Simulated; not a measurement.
# Changed inputs in constrained RPA: KCoF3 (cubic perovskite) (Pm-3m)

Aim: hold the target of a cRPA run on KCoF3 (cubic perovskite) (Pm-3m) and move one thing at a time.

Program: an electronic-structure code. Level of theory: constrained RPA on LDA, plane waves, PAW. Results are calculated unless marked as measured.

**1. The structure**

It takes space group Pm-3m (No. 221, cubic). Conventional cell: a = 3.855 Å, b = 3.855 Å, c = 3.855 Å, α = 90.00°, β = 90.00°, γ = 90.00°. Nearest to K lie 12 F at 2.73 Å. Nearest to Co lie 6 F at 1.93 Å. Nearest to F lie 2 Co at 1.93 Å and 4 K at 2.73 Å. Farther neighbours and most contacts between anions are not listed.

The structure was relaxed with LDA. The structure type comes from a generator and need not be one that this composition takes. The structure was generated from a model, not taken from a measurement. The runs that relaxed it are not among those shown. The program's search for lower electronic states was switched off, so nothing shows that the state found is the lowest. The default PAW set here is soft_2. Its files were made with PBE.

**2. Base: Co d, bands v4 to c1, 6×6×6 mesh, medium accuracy**

Constrained RPA screens the interaction with every transition except those inside the target bands, which a later many-body model would treat itself.

File input.yaml:

```yaml
crystal:
  lattice:
    - [0.0, -3.85522844, 0.0]
    - [0.0, 0.0, 3.85522844]
    - [-3.85522844, 0.0, 0.0]
  atoms:
    - { symbol: K, position: [0.0, 0.0, 0.0] }
    - { symbol: Co, position: [0.5, 0.5, 0.5] }
    - { symbol: F, position: [0.5, 0.5, 0.0] }
    - { symbol: F, position: [0.5, 0.0, 0.5] }
    - { symbol: F, position: [0.0, 0.5, 0.5] }
kpoints:
  mp_grid: { grid: [6, 6, 6] }
hamiltonian:
  xc: lda
scf:
  occupations: { method: gaussian, width: 0.08 }
  n_extra_bands: 19
  max_iter: 150
  lower_state_search: "off"
output:
  crpa:
    kmesh: [6, 6, 6]
    target_bands: [v4, c1]
    projections: [{ species: Co, l: d, shell: 3 }]
  local_orbitals:
    kmesh: [6, 6, 6]
    orbitals: [{ species: Co, l: d, shell: 3 }]
    window: { bands: [v4, c1] }
    seedname: lo
```

Launch:

```sh
$ dft run input.yaml --threads 4 --pin off --max-ram 14745MiB --backend cpu --events-out ev --progress --plain --runs-dir out
```

Numbers of over 12 decimals in the logs are rounded to 6 here.

The program printed:

```text
scf.n_extra_bands = 19 over 24 filled bands (N_el = 47.0): the run solves 43 bands
Engine: dft, aarch64-unknown-linux-gnu
Pseudopotentials: kind: paw
Pseudopotential: K, paw, valence charge 9, recommended cutoff 420 eV (normal), K.paw
Pseudopotential: Co, paw, valence charge 17, recommended cutoff 420 eV (normal), Co.paw
Pseudopotential: F, paw, valence charge 7, recommended cutoff 420 eV (normal), F.paw
Functional definition: SPW92
  exchange = slater_x
  correlation = pw_c
Crystal: 5 atoms, lattice volume = 57.299 Å³
Basis set: ecut = 420 eV, 1141 PW (Γ)
Bands: 43, of which v1, the nominal top of the filled ones, is band 24 counted from 1 (23 counted from 0)
Symmetry: 48 space group operations
Space group: Pm-3m (ITA 221), of the structure as read, at distance tolerance 3.9e-5 Å
k-points: 20 of 216
Non-local potential: K, projectors of the file, l = 0: 3, l = 1: 2, l = 2: 2
Non-local potential: Co, projectors of the file, l = 0: 3, l = 1: 2, l = 2: 3, l = 3: 1
Non-local potential: F, projectors of the file, l = 0: 2, l = 1: 2, l = 2: 1
PAW form: soft (Blöchl's): semilocal exchange-correlation on the pseudo side does not see the compensation charge
PAW frozen core: K, regenerated for the run's functional, and the local potential with it (the file was generated under x = pbe(κ = 0.804, μ = 0.219515), c = pbe(β = 0.066725))
PAW frozen core: Co, regenerated for the run's functional, and the local potential with it (the file was generated under x = pbe(κ = 0.804, μ = 0.219515), c = pbe(β = 0.066725))
PAW frozen core: F, regenerated for the run's functional, and the local potential with it (the file was generated under x = pbe(κ = 0.804, μ = 0.219515), c = pbe(β = 0.066725))
PAW one-centre angular grid: K, 110 points (default); XC on 64 Gauss nodes
PAW one-centre angular grid: Co, 590 points (default); XC on 64 Gauss nodes
PAW one-centre angular grid: F, 110 points (default); XC on 64 Gauss nodes
Initial density: superposition of atomic densities (neutral atoms: chi_scale 0, normalization atom), corrected by the library's trained network
Initial wavefunctions: pseudopotential atomic-orbital guess
Functional: x = slater, c = lda
SCF iter   1: F=—  HF=-8942.308104 eV  |F-HF|=—  |Δ(HF+E_count)|=         —  Δρ=2.29e-2  dr2=1.87e-1  ethr=1.77e-3  ⟨swp⟩=5.6  Hψ=3828  notcnv=0  defer=147
preconditioner: auto → LDOS  [metal: Δε(μ)=0.029 eV  Ē_g=22.591 eV  σ=0.080 eV  W_gap=0.20  n_scr=18 (ndim 8)  ℏωp=30.6 eV  f_vac=0.045  D(μ)=5.01/eV (n_scr^D=56)  β→1.0]
SCF iter   2: F=—  HF=-8942.334618 eV  |F-HF|=—  |Δ(HF+E_count)|=   2.65e-2  Δρ=2.93e-2  dr2=2.42e-1  ethr=3.98e-4  ⟨swp⟩=2.5  Hψ=1651  notcnv=0  defer=241
[...]
cRPA screening: q 2/216
cRPA screening: q 8/216 (q-point 3)
cRPA screening: q 14/216 (q-point 4)
cRPA screening: q 17/216 (q-point 8)
cRPA screening: q 29/216 (q-point 9)
cRPA screening: q 53/216 (q-point 10)
cRPA screening: q 65/216 (q-point 15)
cRPA screening: q 77/216 (q-point 16)
cRPA screening: q 89/216 (q-point 22)
[...]
cRPA screening: q 190/216 (q-point 87)
cRPA screening: q 198/216 (q-point 88)
cRPA screening: q 210/216 (q-point 94)
cRPA screening: q 216/216 (q-point 130)
SCF converged after 8 iterations
Free energy (F): -8942.246347 eV
Harris-Foulkes:  -8942.246347 eV  (|F-HF|=1.73e-8)
Internal energy: -8942.229393 eV  (E = F + TS)
E sigma→0 (E₀):  -8942.237870 eV
Entropy (-TS):   -0.016954 eV (-3.391 meV/atom)
Fermi energy:    8.929829 eV
--- Per-component energies (eV) ---
  E_band       = -511.875698
  E_kinetic    = 1319.673266
  E_local      = -6121.786726  (includes V_loc(G=0)·N_el)
  E_nonlocal   = 714.688985
  E_hartree    = 2484.812260
  E_xc         = -522.678337
  E_vxc        = -668.568750  (∫ρ·V_xc dr)
  E_paw        = -2761.225914  (= ΣΔE_a)
  E_vpaw       = -725.510284  (= ΣTr[D̂ρ^β])
  E_aug_tail   = 0.005852  (compensation charges beyond the density's cutoff)
  E_ewald      = -4056.734285
  E_core_change = 1.015506  (= ΣΔE_core)
  E_smearing   = -0.016954  (= −TS)
  E_closure    = -0.000000  (closes the sum)
  Σ components = -8942.246347   (vs F -8942.246347, Δ=0.00e0)
--- Band table (eV; the first three rows and the last of 20) ---
  k-point 0: bands = [... 20 lower, 7.7983, 7.7983, 7.7983, 8.3642, 8.3642, 12.1957, 14.6910, 14.6910, ... 15 higher]
  k-point 1: bands = [... 20 lower, 7.8074, 7.9965, 7.9965, 8.3654, 8.7342, 12.7288, 14.9641, 15.0461, ... 15 higher]
  k-point 2: bands = [... 20 lower, 7.8257, 8.3629, 8.3629, 8.3676, 9.2852, 14.0357, 15.5390, 15.7527, ... 15 higher]
  k-point 19: bands = [... 20 lower, 8.9267, 8.9267, 8.9267, 10.7248, 10.7248, 15.2837, 15.2837, 15.2837, ... 15 higher]
--- cRPA (band scheme, projected local orbitals): target bands 21..25 (1-based), 5 Wannier function(s), 6×6×6 mesh, 50 bands' worth read of 55 solved, ecut_chi 136.0 eV, v(q+G=0) probe_charge, pair densities all_electron ---
  bands read: the sum over 50 bands ends inside a degenerate multiplet in 7 slots, whose members it reads at an even weight; the widest, k=129: bands 49 to 51 (counted from 1) at 2/3 each
  χ-basis size per q: N_G = 196..216
  window electrons = 7.0000, filled by tetrahedron_uncorrected; constrained ε̄⁻¹(q = 0, 0) head = 0.402902; min gauge Gram eig = 0.7069
  Kanamori averages over each shell's own Wannier functions (sites counted from 0, functions from 1):
    Site 1, 3D, 5 of 5 d orbitals (Wannier functions 1, 2, 3, 4, 5; wannier90's mr 1, 2, 3, 4, 5):
      screened: U = 7.6718 eV, U' = 6.4180 eV, J = 0.6332 eV
      screened d-shell averages: U_bar = F0 = 6.6688 eV, J_bar = 0.8839 eV
      screened, to within: U = 2.4e-2 eV, U' = 2.4e-2 eV, J = 9.9e-4 eV
      screened d-shell averages, to within: U_bar = 2.2e-2 eV, J_bar = 1.4e-3 eV
      bare: V = 22.5655 eV, V' = 21.0025 eV, J = 0.7614 eV
      bare d-shell averages: V_bar = F0 = 21.3151 eV, J_bar = 1.0740 eV
  Hermiticity witness max|P − P†| over intra, direct and exchange elements: 1.60e-14 eV (screened), 3.55e-15 eV (bare)
  Reality witness max|Im| over intra, direct and exchange elements: 5.93e-19 eV (screened), 2.72e-18 eV (bare)
```

Wall time 7.6 min (4 threads of Arm Neoverse V1, shared host); peak memory 0.76 GiB.

Reading the cycles: dr2 is the Hartree energy of the density residual (eV), the measure of convergence; HF is the Harris–Foulkes estimate of the energy, which meets the free energy F at convergence.

This step gave:

```
U                                                 : 7.672 eV
U prime (inter-orbital)                           : 6.418 eV
J                                                 : 0.6332 eV
bare V                                            : 22.57 eV
bare J                                            : 0.7614 eV
stated bound on U                                 : 0.02350 eV
U over bare V                                     : 0.3400
electrons in the window                           : 7.000
head of the constrained inverse dielectric matrix : 0.4029
least eigenvalue of the projection's overlap      : 0.7069
target functions                                  : 5
bands in the sums                                 : 50
r.m.s. miss of the model bands                    : 3.58e-4 eV
width of the target bands                         : 2.927 eV
weight of the projected orbitals in the window    : 0.8777
```

On the Co d shell, screening brings the on-site interaction from 22.6 eV down to U = 7.67 eV.

**3. Changed: 4×4×4 mesh**

Changes to input.yaml since step 2:

```diff
@@ -22,9 +22,4 @@
   crpa:
-    kmesh: [6, 6, 6]
+    kmesh: [4, 4, 4]
     target_bands: [v4, c1]
     projections: [{ species: Co, l: d, shell: 3 }]
-  local_orbitals:
-    kmesh: [6, 6, 6]
-    orbitals: [{ species: Co, l: d, shell: 3 }]
-    window: { bands: [v4, c1] }
-    seedname: lo
```

The program printed:

```text
[...]
Crystal: 5 atoms, lattice volume = 57.299 Å³
Basis set: ecut = 420 eV, 1141 PW (Γ)
Bands: 43, of which v1, the nominal top of the filled ones, is band 24 counted from 1 (23 counted from 0)
Symmetry: 48 space group operations
[...]
k-points: 20 of 216
[...]
SCF iter   1: F=—  HF=-8942.308104 eV  |F-HF|=—  |Δ(HF+E_count)|=         —  Δρ=2.29e-2  dr2=1.87e-1  ethr=1.77e-3  ⟨swp⟩=5.6  Hψ=3828  notcnv=0  defer=147
[...]
SCF iter   8: F=-8942.246347 eV  HF=-8942.246347 eV  |F-HF|=1.73e-8  |Δ(HF+E_count)|=   2.42e-7  Δρ=8.49e-6  dr2=1.98e-8  ethr=2.13e-10  ⟨swp⟩=8.4  Hψ=4375  notcnv=0
SCF 1 converged in 8 iterations: F = -8942.246347 eV  dr2 = 1.98e-8
[...]
NSCF: frozen V_eff on 10 k-points
[...]
cRPA screening: q 1/64
cRPA screening: q 2/64
cRPA screening: q 8/64 (q-point 3)
cRPA screening: q 11/64 (q-point 6)
cRPA screening: q 23/64 (q-point 7)
[...]
E sigma→0 (E₀):  -8942.237870 eV
Entropy (-TS):   -0.016954 eV (-3.391 meV/atom)
Fermi energy:    8.929829 eV
[...]
--- Band table (eV; the first three rows and the last of 20) ---
  k-point 0: bands = [... 20 lower, 7.7983, 7.7983, 7.7983, 8.3642, 8.3642, 12.1957, 14.6910, 14.6910, ... 15 higher]
  k-point 1: bands = [... 20 lower, 7.8074, 7.9965, 7.9965, 8.3654, 8.7342, 12.7288, 14.9641, 15.0461, ... 15 higher]
  k-point 2: bands = [... 20 lower, 7.8257, 8.3629, 8.3629, 8.3676, 9.2852, 14.0357, 15.5390, 15.7527, ... 15 higher]
  k-point 19: bands = [... 20 lower, 8.9267, 8.9267, 8.9267, 10.7248, 10.7248, 15.2837, 15.2837, 15.2837, ... 15 higher]
[...]
χ-basis size per q: N_G = 196..216
[...]
screened: U = 7.7420 eV, U' = 6.4869 eV, J = 0.6332 eV
      screened d-shell averages: U_bar = F0 = 6.7379 eV, J_bar = 0.8843 eV
      screened, to within: U = 2.3e-2 eV, U' = 2.3e-2 eV, J = 1.0e-3 eV
      screened d-shell averages, to within: U_bar = 2.1e-2 eV, J_bar = 1.4e-3 eV
      bare: V = 22.5828 eV, V' = 21.0193 eV, J = 0.7617 eV
      bare d-shell averages: V_bar = F0 = 21.3320 eV, J_bar = 1.0744 eV
[...]
[key lines of the parts left out:]
SCF converged after 8 iterations
Free energy (F): -8942.246347 eV
```

Run time: 72 s. Hardware: 4 threads; peak memory 0.55 GiB.

Numbers from this step:

- U: 7.742 eV
- U prime (inter-orbital): 6.487 eV
- J: 0.6332 eV
- bare V: 22.58 eV
- bare J: 0.7617 eV
- stated bound on U: 0.02248 eV
- U over bare V: 0.3428
- electrons in the window: 7.000
- head of the constrained inverse dielectric matrix: 0.4079
- least eigenvalue of the projection's overlap: 0.7069
- target functions: 5
- bands in the sums: 50
- width of the target bands: 2.927 eV
- weight of the projected orbitals in the window: 0.8777

On the Co d shell, screening brings the on-site interaction from 22.6 eV down to U = 7.74 eV.

**4. Changed: 2×2×2 mesh**

Changes to input.yaml since step 3:

```diff
@@ -22,3 +22,3 @@
   crpa:
-    kmesh: [4, 4, 4]
+    kmesh: [2, 2, 2]
     target_bands: [v4, c1]
```

The program printed:

```text
[...]
Crystal: 5 atoms, lattice volume = 57.299 Å³
Basis set: ecut = 420 eV, 1141 PW (Γ)
Bands: 43, of which v1, the nominal top of the filled ones, is band 24 counted from 1 (23 counted from 0)
Symmetry: 48 space group operations
[...]
k-points: 20 of 216
[...]
χ-basis size per q: N_G = 196..216
[...]
screened: U = 8.3716 eV, U' = 7.0892 eV, J = 0.6413 eV
      screened d-shell averages: U_bar = F0 = 7.3457 eV, J_bar = 0.8978 eV
      screened, to within: U = 1.8e-2 eV, U' = 1.8e-2 eV, J = 1.1e-3 eV
      screened d-shell averages, to within: U_bar = 1.7e-2 eV, J_bar = 1.5e-3 eV
      bare: V = 22.9155 eV, V' = 21.3357 eV, J = 0.7719 eV
      bare d-shell averages: V_bar = F0 = 21.6517 eV, J_bar = 1.0879 eV
[...]
[key lines of the parts left out:]
SCF converged after 8 iterations
Free energy (F): -8942.246347 eV
Fermi energy:    8.929829 eV
```

The job ended after 9.2 s (4 threads; peak memory 0.47 GiB).

This step gave:

```
U                                                 : 8.372 eV
U prime (inter-orbital)                           : 7.089 eV
J                                                 : 0.6413 eV
bare V                                            : 22.92 eV
bare J                                            : 0.7719 eV
stated bound on U                                 : 0.01771 eV
U over bare V                                     : 0.3653
electrons in the window                           : 7.000
head of the constrained inverse dielectric matrix : 0.3933
least eigenvalue of the projection's overlap      : 0.7069
target functions                                  : 5
bands in the sums                                 : 50
width of the target bands                         : 2.927 eV
weight of the projected orbitals in the window    : 0.8777
```

On the Co d shell, screening brings the on-site interaction from 22.9 eV down to U = 8.37 eV.

**5. Changed: accuracy high**

Changes to input.yaml since step 4:

```diff
@@ -22,4 +22,5 @@
   crpa:
-    kmesh: [2, 2, 2]
+    kmesh: [6, 6, 6]
     target_bands: [v4, c1]
     projections: [{ species: Co, l: d, shell: 3 }]
+    accuracy: high
```

The program printed:

```text
[...]
Crystal: 5 atoms, lattice volume = 57.299 Å³
Basis set: ecut = 420 eV, 1141 PW (Γ)
Bands: 43, of which v1, the nominal top of the filled ones, is band 24 counted from 1 (23 counted from 0)
Symmetry: 48 space group operations
[...]
k-points: 20 of 216
[...]
χ-basis size per q: N_G = 196..216
[...]
screened: U = 7.6738 eV, U' = 6.4197 eV, J = 0.6333 eV
      screened d-shell averages: U_bar = F0 = 6.6705 eV, J_bar = 0.8841 eV
      screened, to within: U = 1.2e-3 eV, U' = 1.2e-3 eV, J = 8.5e-5 eV
      screened d-shell averages, to within: U_bar = 9.9e-4 eV, J_bar = 1.2e-4 eV
      bare: V = 22.5655 eV, V' = 21.0025 eV, J = 0.7614 eV
      bare d-shell averages: V_bar = F0 = 21.3151 eV, J_bar = 1.0740 eV
[...]
[key lines of the parts left out:]
SCF converged after 8 iterations
Free energy (F): -8942.246347 eV
Fermi energy:    8.929829 eV
```

It took 14 min on 4 threads; peak memory 0.83 GiB.

Numbers from this step:

```
U                                                 : 7.674 eV
U prime (inter-orbital)                           : 6.420 eV
J                                                 : 0.6333 eV
bare V                                            : 22.57 eV
bare J                                            : 0.7614 eV
stated bound on U                                 : 0.001125 eV
U over bare V                                     : 0.3401
electrons in the window                           : 7.000
head of the constrained inverse dielectric matrix : 0.4029
least eigenvalue of the projection's overlap      : 0.7069
target functions                                  : 5
bands in the sums                                 : 50
width of the target bands                         : 2.927 eV
weight of the projected orbitals in the window    : 0.8777
```

On the Co d shell, screening brings the on-site interaction from 22.6 eV down to U = 7.67 eV.

**6. Changed: sums over states**

Changes to input.yaml since step 5:

```diff
@@ -25,2 +25,4 @@
     projections: [{ species: Co, l: d, shell: 3 }]
-    accuracy: high
+    accuracy: sum_over_states
+    n_empty_bands: 24
+    ecut_chi: 250
```

The program printed:

```text
[...]
Crystal: 5 atoms, lattice volume = 57.299 Å³
Basis set: ecut = 420 eV, 1141 PW (Γ)
Bands: 43, of which v1, the nominal top of the filled ones, is band 24 counted from 1 (23 counted from 0)
Symmetry: 48 space group operations
[...]
k-points: 20 of 216
[...]
χ-basis size per q: N_G = 480..536
[...]
U and J over all bands: no bound (output.crpa.accuracy: sum_over_states); those below are of the sums over the bands read on the sphere of ecut_chi, with what the atoms add
[...]
screened: U = 8.2783 eV, U' = 6.9294 eV, J = 0.6672 eV
      screened d-shell averages: U_bar = F0 = 7.1992 eV, J_bar = 0.9370 eV
      bare: V = 22.5655 eV, V' = 21.0025 eV, J = 0.7614 eV
      bare d-shell averages: V_bar = F0 = 21.3151 eV, J_bar = 1.0740 eV
[...]
[key lines of the parts left out:]
SCF converged after 8 iterations
Free energy (F): -8942.246347 eV
Fermi energy:    8.929829 eV
```

The job ended after 29 s (4 threads; peak memory 0.67 GiB).

This variant gives U = 8.28 eV against 7.67 eV. It is a finite sum over empty states with no bound on its error and stays out of the table below.

**7. Changed: volume -6 %**

The cell differs from the one that the last finished run ended in (a 3.855 → 3.777 Å, b 3.855 → 3.777 Å, c 3.855 → 3.777 Å).

input.yaml, the sections that differ from step 6:

```yaml
crystal:
  lattice:
    - [0.0, -3.7765282257, 0.0]
    - [0.0, 0.0, 3.7765282257]
    - [-3.7765282257, 0.0, 0.0]
  atoms:
    - { symbol: K, position: [0.0, 0.0, 0.0] }
    - { symbol: Co, position: [0.5, 0.5, 0.5] }
    - { symbol: F, position: [0.5, 0.5, 0.0] }
    - { symbol: F, position: [0.5, 0.0, 0.5] }
    - { symbol: F, position: [0.0, 0.5, 0.5] }
output:
  crpa:
    kmesh: [6, 6, 6]
    target_bands: [v4, c1]
    projections: [{ species: Co, l: d, shell: 3 }]
  local_orbitals:
    kmesh: [6, 6, 6]
    orbitals: [{ species: Co, l: d, shell: 3 }]
    window: { bands: [v4, c1] }
    seedname: lo
# kpoints, hamiltonian, scf: as in step 6
```

The program printed:

```text
[...]
Crystal: 5 atoms, lattice volume = 53.861 Å³
Basis set: ecut = 420 eV, 1021 PW (Γ)
Bands: 43, of which v1, the nominal top of the filled ones, is band 24 counted from 1 (23 counted from 0)
Symmetry: 48 space group operations
[...]
k-points: 20 of 216
[...]
χ-basis size per q: N_G = 179..208
[...]
screened: U = 7.6418 eV, U' = 6.3917 eV, J = 0.6312 eV
      screened d-shell averages: U_bar = F0 = 6.6418 eV, J_bar = 0.8812 eV
      screened, to within: U = 2.2e-2 eV, U' = 2.2e-2 eV, J = 9.4e-4 eV
      screened d-shell averages, to within: U_bar = 2.0e-2 eV, J_bar = 1.4e-3 eV
      bare: V = 22.5252 eV, V' = 20.9646 eV, J = 0.7587 eV
      bare d-shell averages: V_bar = F0 = 21.2767 eV, J_bar = 1.0708 eV
[...]
[key lines of the parts left out:]
SCF converged after 8 iterations
Free energy (F): -8942.161894 eV
Fermi energy:    10.048521 eV
```

Elapsed: 7.2 min, on 4 threads; peak memory 0.74 GiB.

Numbers from this step:

```yaml
u: 7.642 eV
u_prime_inter_orbital: 6.392 eV
j: 0.6312 eV
bare_v: 22.53 eV
bare_j: 0.7587 eV
stated_bound_on_u: 0.02146 eV
u_over_bare_v: 0.3393
electrons_in_the_window: 7.000
head_of_the_constrained_inverse_dielectric_matrix: 0.3951
least_eigenvalue_of_the_projection_s_overlap: 0.6994
target_functions: 5
bands_in_the_sums: 50
r_m_s_miss_of_the_model_bands: 3.92e-4 eV
width_of_the_target_bands: 3.277 eV
weight_of_the_projected_orbitals_in_the_window: 0.8716
```

On the Co d shell, screening brings the on-site interaction from 22.5 eV down to U = 7.64 eV.

[end of part 1 of 2]

[Paths, hosts, dates, memory and timing lines, banners, echoed tables and standing remarks are left out of the program output.]

[Logs are printed without paths, hosts, clocks, repeated set-up lines and the standing remarks that a program may print on its own settings, such as how far it seeks lower states.]

[Runs of the session that timed out or met a known fault of the program may be left out.]

[Hosts, paths, dates, database ids (printed as entryN), source tags and the programs' standing remarks are cut or masked in the printed files.]
